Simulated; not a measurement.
**NbTe2 monolayer (2H): following an unstable mode**

Aim: this structure of NbTe2 monolayer (2H) is to be tested for unstable modes, and one is followed downhill.

Program: an electronic-structure code. Level of theory: DFT PBEsol, scalar-relativistic, plane waves, PAW; PAW set soft_1. Results are calculated unless marked as measured.

### Step 1. Starting point

The cell holds 3 atoms: 1 Nb and 2 Te. Cell: a = 3.619 Å, b = 3.619 Å, c = 31.000 Å, α = 90.0°, β = 90.0°, γ = 120.0°. It derives from NbTe2. Vacuum lies along c.

### Step 2. The dispersion

The cell comes from relaxations at this level that are not shown. Stability and thermal properties need the whole zone. Linear response on a 4×4×1 q mesh gives force constants as far as a supercell of that size would.

Contents of input.yaml:

```yaml
crystal:
  lattice:
    - [3.61901281, 0.0, 0.0]
    - [-1.809506405, 3.1341570301, 0.0]
    - [0.0, 0.0, 31.0]
  atoms:
    - { symbol: Nb, position: [0.3333333333, 0.6666666667, 0.3225806452] }
    - { symbol: Te, position: [0.6666666667, 0.3333333333, 0.382017359] }
    - { symbol: Te, position: [0.6666666667, 0.3333333333, 0.2631439313] }
  periodic: [true, true, false]
kpoints:
  mp_grid: { grid: [20, 20, 1] }
hamiltonian:
  xc: pbesol
  pseudopotentials: { kind: paw, paw: { folder: soft_1 }, xc_functional: pbe }
scf:
  occupations: { method: methfessel_paxton, width: 0.2 }
output:
  eigenvalues: true
phonons:
  method: dfpt
  qmesh: [4, 4, 1]
  temperatures: { t_max: 1000, t_step: 50 }
  qpath:
    path:
      - [0.0, 0.0, 0.0]
      - [0.5, 0.0, 0.0]
      - [0.33333333, 0.33333333, 0.0]
      - [0.0, 0.0, 0.0]
    npoints: 10
```

On the command line:

```
> dft run input.yaml --threads 8 --pin off --max-ram 16384MiB --backend cpu --events-out ev --progress --plain --runs-dir out
```

Numbers of over 12 decimals in the logs are rounded to 6 here.

The log of the run:

```text
Warning: crystal.symmetry: narrowed to the stabiliser of the run's FFT grids — unitary ops 12 → 6. A phonons.method: dfpt run fills in the rows of the dynamical matrix that it does not solve by its symmetry operations, which is exact only for operations that map its FFT grids onto themselves: filled in by any other, the frequencies could depend on the order in which like atoms are typed, or, by more than the grids' own error, on where the crystal sits among the grids' points. Excluded: 6 operations. The run can therefore solve more perturbations, solve them on more k-points, or both, and cost more. [rest of the remark cut]
Engine: dft, aarch64-unknown-linux-gnu
Pseudopotentials: kind: paw
Pseudopotential: Nb, paw, valence charge 13, recommended cutoff 420 eV (normal), soft_1/Nb.paw
Pseudopotential: Te, paw, valence charge 16, recommended cutoff 420 eV (normal), soft_1/Te.paw
Functional definition: PBEsol
  exchange = pbesol_x
  correlation = pbesol_c
Crystal: 3 atoms, lattice volume = 351.619 Å³
Basis set: ecut = 420 eV, 6763 PW (Γ), exchange–correlation on 50×50×432 points (8 copies of the dense FFT grid, shifted against one another)
Bands: 27, of which v1, the nominal top of the filled ones, is band 23 counted from 1 (22 counted from 0)
Symmetry: 12 space group operations
k-points: 44 of 400 (irreducible under 6 space group operations, time reversal used)
Non-local potential: Nb, projectors of the file, l = 0: 3, l = 1: 2, l = 2: 2, l = 3: 1
Non-local potential: Te, projectors of the file, l = 0: 2, l = 1: 2, l = 2: 2, l = 3: 1
PAW form: soft (Blöchl's): semilocal exchange-correlation on the pseudo side does not see the compensation charge
PAW frozen core: Nb, regenerated for the run's functional, and the local potential with it (the file was generated under x = pbe(κ = 0.804, μ = 0.219515), c = pbe(β = 0.066725))
PAW frozen core: Te, regenerated for the run's functional, and the local potential with it (the file was generated under x = pbe(κ = 0.804, μ = 0.219515), c = pbe(β = 0.066725))
PAW one-centre angular grid: Nb, 590 points (default); XC on 64 Gauss nodes
PAW one-centre angular grid: Te, 590 points (default); XC on 64 Gauss nodes
Initial density: superposition of atomic densities (neutral atoms: chi_scale 0, normalization atom)
Initial wavefunctions: pseudopotential atomic-orbital guess
Functional: x = pbesol(κ = 0.804, μ = 0.123457), c = pbesol(β = 0.046)
SCF iter   1: F=—  HF=-18300.758742 eV  |F-HF|=—  |Δ(HF+E_count)|=         —  Δρ=2.36e-2  dr2=3.13e0  ethr=3.10e-3  ⟨swp⟩=14.8  Hψ=8874  notcnv=0
preconditioner: auto → LDOS  [metal: Δε(μ)=0.030 eV  Ē_g=7.369 eV  σ=0.200 eV  W_gap=0.13  n_scr=18 (ndim 8)  ℏωp=8.2 eV  f_vac=0.741  D(μ)=3.29/eV (n_scr^D=12)  β→1.0]
SCF iter   2: F=—  HF=-18300.031488 eV  |F-HF|=—  |Δ(HF+E_count)|=   7.27e-1  S|Δr|=    0.00e0  Δρ=1.23e-2  dr2=7.19e-1  ethr=3.10e-3  ⟨swp⟩=4.0  Hψ=3287  notcnv=0
SCF iter   3: F=—  HF=-18299.939646 eV  |F-HF|=—  |Δ(HF+E_count)|=   9.18e-2  S|Δr|=    0.00e0  Δρ=6.42e-3  dr2=1.89e-1  ethr=1.60e-3  ⟨swp⟩=3.1  Hψ=2948  notcnv=0
SCF iter   4: F=—  HF=-18299.899174 eV  |F-HF|=—  |Δ(HF+E_count)|=   4.05e-2  S|Δr|=    0.00e0  Δρ=2.30e-3  dr2=3.06e-2  ethr=4.20e-4  ⟨swp⟩=3.2  Hψ=2651  notcnv=0
SCF iter   5: F=—  HF=-18299.892468 eV  |F-HF|=—  |Δ(HF+E_count)|=   6.71e-3  S|Δr|=    0.00e0  Δρ=3.89e-4  dr2=7.12e-4  ethr=6.81e-5  ⟨swp⟩=3.7  Hψ=2634  notcnv=0
SCF iter   6: F=—  HF=-18299.892344 eV  |F-HF|=—  |Δ(HF+E_count)|=   1.24e-4  S|Δr|=    0.00e0  Δρ=8.48e-5  dr2=3.46e-5  ethr=1.58e-6  ⟨swp⟩=3.8  Hψ=2661  notcnv=0
SCF iter   7: F=—  HF=-18299.892346 eV  |F-HF|=—  |Δ(HF+E_count)|=   2.40e-6  S|Δr|=    0.00e0  Δρ=2.00e-5  dr2=3.67e-6  ethr=7.68e-8  ⟨swp⟩=3.7  Hψ=2719  notcnv=0
SCF iter   8: F=—  HF=-18299.892427 eV  |F-HF|=—  |Δ(HF+E_count)|=   8.12e-5  S|Δr|=    0.00e0  Δρ=5.33e-6  dr2=9.78e-8  ethr=8.16e-9  ⟨swp⟩=3.5  Hψ=2639  notcnv=0
SCF iter   9: F=—  HF=-18299.892428 eV  |F-HF|=—  |Δ(HF+E_count)|=   1.97e-7  S|Δr|=    0.00e0  Δρ=1.04e-6  dr2=3.36e-9  ethr=2.17e-10  ⟨swp⟩=4.1  Hψ=2763  notcnv=0
SCF iter  10: F=—  HF=-18299.892428 eV  |F-HF|=—  |Δ(HF+E_count)|=   1.05e-8  S|Δr|=    0.00e0  Δρ=2.94e-7  dr2=3.00e-10  ethr=7.48e-12  ⟨swp⟩=2.8  Hψ=2330  notcnv=0
SCF iter  11: F=—  HF=-18299.892428 eV  |F-HF|=—  |Δ(HF+E_count)|=   1.16e-9  S|Δr|=    0.00e0  Δρ=1.06e-7  dr2=4.77e-11  ethr=1.00e-12  ⟨swp⟩=3.0  Hψ=2550  notcnv=0
SCF iter  12: F=-18299.892428 eV  HF=-18299.892428 eV  |F-HF|=1.46e-10  |Δ(HF+E_count)|=  3.78e-10  S|Δr|=    0.00e0  Δρ=2.24e-8  dr2=2.95e-12  ethr=1.00e-12  ⟨swp⟩=16.4  Hψ=9865  notcnv=0
SCF 1 converged in 12 iterations: F = -18299.892428 eV  dr2 = 2.95e-12
  greatest PAW one-centre occupation: 0.998 electrons in one spin orbital (limit 2), on the Te atom at site 1 (counted from 0), in its partial waves of l = 2
phonons: the bands overlap, so this run is a metal and interpolates without the dipole-dipole term. If the crystal is really an insulator or semiconductor, its LO-TO splitting is missing
NSCF: frozen V_eff on 44 k-points
NSCF: frozen V_eff on 111 k-points
DFPT response loops at q = (0, 0, 0) (fractional): preconditioner auto → none (partly filled bands, converged f_vac=0.747); β = 0.50; Broyden in place of MSR1
NSCF: frozen V_eff on 420 k-points
DFPT response loops at q = (0, 0.25, 0) (fractional): mixed as the last ones told, above
NSCF: frozen V_eff on 222 k-points
DFPT response loops at q = (0, -0.5, 0) (fractional): mixed as the last ones told, above
NSCF: frozen V_eff on 800 k-points
DFPT response loops at q = (0.25, 0.25, 0) (fractional): mixed as the last ones told, above
SCF converged after 12 iterations
Stability not checked: this state was not tested for a lower state beside it, because cold or Methfessel-Paxton smearing, or corrected tetrahedra, fill the levels in a way that the test cannot read (fill_not_monotonic; see scf.lower_state_search)
Free energy (F): -18299.892428 eV
Harris-Foulkes:  -18299.892428 eV  (|F-HF|=1.46e-10)
Internal energy: -18299.879922 eV  (E = F + TS)
E sigma→0 (E₀):  -18299.889301 eV
Entropy (-TS):   -0.012506 eV (-4.169 meV/atom)
Fermi energy:    -5.056781 eV
--- Per-component energies (eV) ---
  E_band       = -1316.679400
  E_kinetic    = 718.443928
  E_local      = -98575.147600  (includes V_loc(G=0)·N_el)
  E_nonlocal   = 234.704585
  E_hartree    = 48811.694363
  E_xc         = -407.448300
  E_vxc        = -403.624540  (∫ρ·V_xc dr)
  E_paw        = -12215.514573  (= ΣΔE_a)
  E_vpaw       = -914.444495  (= ΣTr[D̂ρ^β])
  E_aug_tail   = 0.000206  (compensation charges beyond the density's cutoff)
  E_ewald      = 43132.449137
  E_core_change = 0.938332  (= ΣΔE_core)
  E_smearing   = -0.012506  (= −TS)
  E_closure    = -0.000000  (closes the sum)
  Σ components = -18299.892428   (vs F -18299.892428, Δ=0.00e0)
--- Band table (eV; the first three rows and the last of 44) ---
  k-point 0: bands = [... 19 lower, -6.2971, -5.3967, -5.3967, -4.9085, -1.8931, -1.8931, -1.6295, -1.6295]
  k-point 1: bands = [... 19 lower, -6.2702, -5.4525, -5.4066, -4.9115, -2.0171, -1.8453, -1.8336, -1.6934]
  k-point 2: bands = [... 19 lower, -6.1919, -5.6047, -5.4647, -4.9300, -2.2699, -2.2512, -1.8646, -1.7185]
  k-point 43: bands = [... 19 lower, -7.7339, -7.6590, -6.4770, -4.5694, -3.2321, -2.5269, -1.9160, -0.5329]
--- Phonons (Γ-DFPT): 6 representative perturbations + reference (Σ response iterations 29) ---
  ASR residual: 1.218e-4 → 0.000e0 eV/Å²; symmetrization residual: 9.839e-6 eV/Å²
  The last average, over the group as it would stand without the narrowing to the FFT grids, took up to 1.299e-5 eV/Å² of the zone centre's force constants
  ASR residual per site (eV/Å²): 1.22e-4 3.63e-5 3.93e-5
  Γ frequencies (cm⁻¹): 0.00 0.00 0.00 92.67 92.67 155.31 204.11 204.11 254.56
--- Phonons (arbitrary-q DFPT): 4 irreducible q on the 4×4×1 mesh ---
  q = [0.0000, 0.0000, 0.0000] (star 1, of the zone-centre solve; hermiticity 1.21e-6, symmetrization 7.34e-12, taken by the last average 8.00e-7): -0.00 -0.00 0.00 92.67 92.67 155.31 204.11 204.11 254.56
  q = [0.0000, 0.2500, 0.0000] (star 6, 9 solved perturbations on 210 of 400 k-point pairs; hermiticity 9.08e-6, symmetrization 1.77e-9, taken by the last average 1.40e-6): -83.65 31.20 39.66 106.77 121.96 129.80 149.72 178.86 231.92
  q = [0.0000, -0.5000, 0.0000] (star 3, 9 solved perturbations on 111 of 400 k-point pairs; hermiticity 4.41e-6, symmetrization 2.08e-9, taken by the last average 1.31e-6): -18.75 69.62 78.71 112.54 132.54 137.57 147.89 188.43 208.13
  q = [0.2500, 0.2500, 0.0000] (star 6, 6 solved perturbations in 1830 linear systems a pass and spin channel, the states on 400 of 400 k-point pairs; hermiticity 8.31e-6, symmetrization 1.92e-9, taken by the last average 1.40e-6): -40.05 67.86 72.43 127.08 127.49 135.93 141.39 194.23 211.45
  sum rule: each row above includes the acoustic sum rule's correction from the zone centre's row sums; it moved no ω² by more than (0.60 cm⁻¹)²
  mesh force constants: q→R imaginary residual 2.83e-18; ASR residual 1.218e-4 → 0.000e0 eV/Å²; symmetrization residual 7.994e-15 eV/Å²
  interpolated dispersion: 31 rows × 9 modes
  density of states and harmonic sums: on the 20×20×1 q-mesh, interpolated from the force constants of a 4×4×1 supercell (no non-analytic term)
  largest difference from the sums on the solved wave vectors: F 1.02e-1 eV, S 1.26e-4 and C_V 2.49e-5 eV/K
  zero-point energy: 0.064591 eV/cell   skipped modes (ω ≤ 0): 39, of them read as no rigid motion or as one in doubt: 36 (8.325e-1 modes/cell left out, lowest -86.94 cm⁻¹)   left out of the sums: 9.33e-2 of the cell's modes: C_V's classical limit lies that fraction below 3 k_B per atom; for a crystal, a wire or a layer, F and S can be off by more, and a phonons.interpolated_qmesh denser along its periods is the remedy for the sampling
```

Run time: 12 min. Hardware: 8 threads of Arm Neoverse V2, shared host; peak memory 7.3 GiB; 1.5 h of CPU time.

Reading the cycles: dr2 is the Hartree energy of the density residual (eV), the measure of convergence; HF is the Harris–Foulkes estimate of the energy, which meets the free energy F at convergence.

This step gave:

```
gap on the k-mesh                                       : 0 eV
sum-rule residual before enforcement                    : 1.22e-4 eV/Å²
lowest frequency on the path                            : -86.94 cm⁻¹
point group                                             : -6m2
highest frequency on the path or at a solved wavevector : 254.6 cm⁻¹
area per atom                                           : 3.781 Å²
highest optical mode at the zone centre (no LO-TO term) : 254.6 cm⁻¹
lowest optical zone-centre mode                         : 92.67 cm⁻¹
lowest mode on the q mesh (acoustic modes at Γ apart)   : -83.65 cm⁻¹
```

Frequencies (cm⁻¹) solved at each irreducible wavevector; negative means imaginary. Frequencies by wavevector, by row:

```
q in reciprocal lattice units  star  mode 1  mode 2  mode 3  mode 4  mode 5  mode 6  mode 7  mode 8  mode 9
                        0 0 0     1       0       0       0    92.7    92.7   155.3   204.1   204.1   254.6
                     0 0.25 0     6   -83.7    31.2    39.7   106.8     122   129.8   149.7   178.9   231.9
                     0 -0.5 0     3   -18.8    69.6    78.7   112.5   132.5   137.6   147.9   188.4   208.1
                  0.25 0.25 0     6     -40    67.9    72.4   127.1   127.5   135.9   141.4   194.2   211.4
```

Interpolated from a 4×4×1 q mesh. The phonon branches at the labelled points (cm⁻¹):

```
  point  branch 1  branch 2  branch 3  branch 4  branch 5  branch 6  branch 7  branch 8  branch 9
      Γ         0         0         0        93        93       155       204       204       255
halfway       -84        31        40       107       122       130       150       179       232
      M       -19        70        79       112       132       138       148       188       208
halfway        25        75        78       126       130       135       144       194       211
      K        45        83        90       129       135       137       141       177       229
halfway       -82        23        46       114       126       127       138       188       224
      Γ         0         0         0        93        93       155       204       204       255
```

The phonon branches as a text plot (rows in cm⁻¹):

```
    247 |*******                                         ********
    233 |       ****                    ***           ***
    219 |           ******          ****   ****     **
    205 |***              **********           *****         ****
    191 |   ****        ********   ***       **   ***********
    176 |     **********              *******
    162 |*      **                                       **     *
    148 | ****    **    **************  ***  *****    ***  *****
    134 |     *********************************************
    119 |       ****      **********           **********
    105 |   **************                            *******
     91 |*****                        *******              ******
     77 |               ***********************
     63 |             ************             *****
     48 |           ****                ***         **
     34 |       ******              ****   **     **  ***
     20 |   ******                **                *********
      6 |*****                  **                         ******
     -9 | **                   *                             ***
    -23 |   **              ***              **            **
    -37 |     **          **
    -51 |               **                     ***       **
    -66 |       **
    -80 |         ******                          *******
         Γ                   M           K                      Γ
```

Symmetry leaves 4 wavevectors to solve. The lowest mode among them, the acoustic zeros apart, lies at q = (0, 0.25, 0) and is imaginary, 83.7i cm⁻¹, so the energy falls along it. Between them the interpolated path dips to 87i cm⁻¹.

### Step 3. The mode frozen in, largest atomic shift 0 Å

The mode followed lies at q = (0.25, 0.25, 0) with frequency 40.1i cm⁻¹, one of the unstable modes though not the softest. At small amplitude the distorted cell has space group no. 26 by a symmetry search on the positions. The undistorted cell that holds it gives the zero of energy on the same k mesh.

System of this step: NbTe2 monolayer (2H). The cell holds 12 atoms: 4 Nb and 8 Te. Its edges and angles: a = 6.268 Å, b = 7.238 Å, c = 31.000 Å, α = 90.0°, β = 90.0°, γ = 90.0°. It derives from NbTe2. Vacuum lies along c.

Contents of input.yaml:

```yaml
crystal:
  lattice:
    - [5.428519215, -3.1341570301, 0.0]
    - [3.61901281, 6.2683140602, 0.0]
    - [0.0, 0.0, 31.0]
  atoms:
    - { symbol: Nb, position: [0.8333333333, 0.25, 0.3225806452] }
    - { symbol: Nb, position: [0.3333333333, 0.5, 0.3225806452] }
    - { symbol: Nb, position: [0.8333333333, 0.75, 0.3225806452] }
    - { symbol: Nb, position: [0.3333333333, 0.0, 0.3225806452] }
    - { symbol: Te, position: [0.1666666667, 0.25, 0.382017359] }
    - { symbol: Te, position: [0.6666666667, 0.5, 0.382017359] }
    - { symbol: Te, position: [0.1666666667, 0.75, 0.382017359] }
    - { symbol: Te, position: [0.6666666667, 0.0, 0.382017359] }
    - { symbol: Te, position: [0.1666666667, 0.25, 0.2631439313] }
    - { symbol: Te, position: [0.6666666667, 0.5, 0.2631439313] }
    - { symbol: Te, position: [0.1666666667, 0.75, 0.2631439313] }
    - { symbol: Te, position: [0.6666666667, 0.0, 0.2631439313] }
  periodic: [true, true, false]
kpoints:
  mp_grid: { grid: [6, 6, 1] }
hamiltonian:
  xc: pbesol
  pseudopotentials: { kind: paw, paw: { folder: soft_1 }, xc_functional: pbe }
scf:
  occupations: { method: methfessel_paxton, width: 0.2 }
output:
  forces: true
  stress: true
  eigenvalues: true
```

The log of the run:

```text
[...]
Crystal: 12 atoms, lattice volume = 1406.477 Å³
Basis set: ecut = 420 eV, 27463 PW (Γ), exchange–correlation on 90×100×432 points (8 copies of the dense FFT grid, shifted against one another)
Bands: 108, of which v1, the nominal top of the filled ones, is band 90 counted from 1 (89 counted from 0)
Symmetry: 16 space group operations
[...]
k-point 1: bands = [... 86 lower, -5.5228, -5.4103, -5.0410, -4.9985, -4.9166, -4.6793, -3.2291, -3.1155, ... 14 higher]
  k-point 2: bands = [... 86 lower, -5.6982, -5.4488, -5.1305, -4.9756, -4.8295, -4.5475, -3.2752, -3.2582, ... 14 higher]
  k-point 15: bands = [... 86 lower, -5.9232, -5.9232, -5.1247, -5.1247, -5.1247, -5.1247, -3.2278, -3.2278, ... 14 higher]
  ° read free of the cell's end (the report's vacuum.weakly_bound_levels)
[key lines of the parts left out:]
SCF converged after 9 iterations
Free energy (F): -73199.569906 eV
Fermi energy:    -5.056738 eV
P = ½ c Tr σ = 0.0033 N/m
```

It took 32 s on 8 threads; peak memory 5.5 GiB; 3.8 min of CPU time.

This step gave:

```yaml
energy_from_the_undistorted_cell: 0 meV/atom
```

### Step 4. The mode frozen in, largest atomic shift 0.08 Å

The atoms are moved along the unstable eigenvector, the largest shift by 0.08 Å, with the cell fixed.

Contents of input.yaml:

```yaml
crystal:
  lattice:
    - [5.428519215, -3.1341570301, 0.0]
    - [3.61901281, 6.2683140602, 0.0]
    - [0.0, 0.0, 31.0]
  atoms:
    - { symbol: Nb, position: [0.8415716686, 0.2584415868, 0.3225806452] }
    - { symbol: Nb, position: [0.325094998, 0.5084415868, 0.3225806452] }
    - { symbol: Nb, position: [0.825094998, 0.7415584132, 0.3225806452] }
    - { symbol: Nb, position: [0.3415716686, -0.0084415868, 0.3225806452] }
    - { symbol: Te, position: [0.1698731008, 0.2492645181, 0.3815723601] }
    - { symbol: Te, position: [0.6634602326, 0.4992645181, 0.382462358] }
    - { symbol: Te, position: [0.1634602326, 0.7507354819, 0.382462358] }
    - { symbol: Te, position: [0.6698731008, 0.0007354819, 0.3815723601] }
    - { symbol: Te, position: [0.1698731008, 0.2492645181, 0.2635889303] }
    - { symbol: Te, position: [0.6634602326, 0.4992645181, 0.2626989324] }
    - { symbol: Te, position: [0.1634602326, 0.7507354819, 0.2626989324] }
    - { symbol: Te, position: [0.6698731008, 0.0007354819, 0.2635889303] }
  periodic: [true, true, false]
kpoints:
  mp_grid: { grid: [6, 6, 1] }
hamiltonian:
  xc: pbesol
  pseudopotentials: { kind: paw, paw: { folder: soft_1 }, xc_functional: pbe }
scf:
  occupations: { method: methfessel_paxton, width: 0.2 }
output:
  forces: true
  stress: true
  eigenvalues: true
```

The log of the run:

```text
[...]
Crystal: 12 atoms, lattice volume = 1406.477 Å³
Basis set: ecut = 420 eV, 27463 PW (Γ), exchange–correlation on 90×100×432 points (8 copies of the dense FFT grid, shifted against one another)
Bands: 108, of which v1, the nominal top of the filled ones, is band 90 counted from 1 (89 counted from 0)
Symmetry: 4 space group operations
[...]
k-point 1: bands = [... 86 lower, -5.4919, -5.3691, -5.0925, -5.0197, -4.8914, -4.6661, -3.2762, -3.1758, ... 14 higher]
  k-point 2: bands = [... 86 lower, -5.7248, -5.4178, -5.1605, -4.9458, -4.8570, -4.5206, -3.3395, -3.3083, ... 14 higher]
  k-point 15: bands = [... 86 lower, -5.8818, -5.8818, -5.3187, -5.3187, -4.9213, -4.9213, -3.4421, -3.4421, ... 14 higher]
  ° read free of the cell's end (the report's vacuum.weakly_bound_levels)
[key lines of the parts left out:]
SCF converged after 10 iterations
Free energy (F): -73199.570435 eV
Fermi energy:    -5.046031 eV
P = ½ c Tr σ = -0.1999 N/m
```

The job ended after 35 s (8 threads; peak memory 5.5 GiB; 4.2 min of CPU time).

Numbers from this step:

* energy from the undistorted cell: -0.58 meV/atom

The energy, extrapolated to zero smearing, is -0.58 meV/atom against the undistorted cell.

[end of part 1 of 2]

[Logs are printed without paths, hosts, clocks, repeated set-up lines and the standing remarks that a program may print on its own settings, such as how far it seeks lower states.]

[Hosts, paths, dates, database ids (printed as entryN), source tags and the programs' standing remarks are cut or masked in the printed files.]
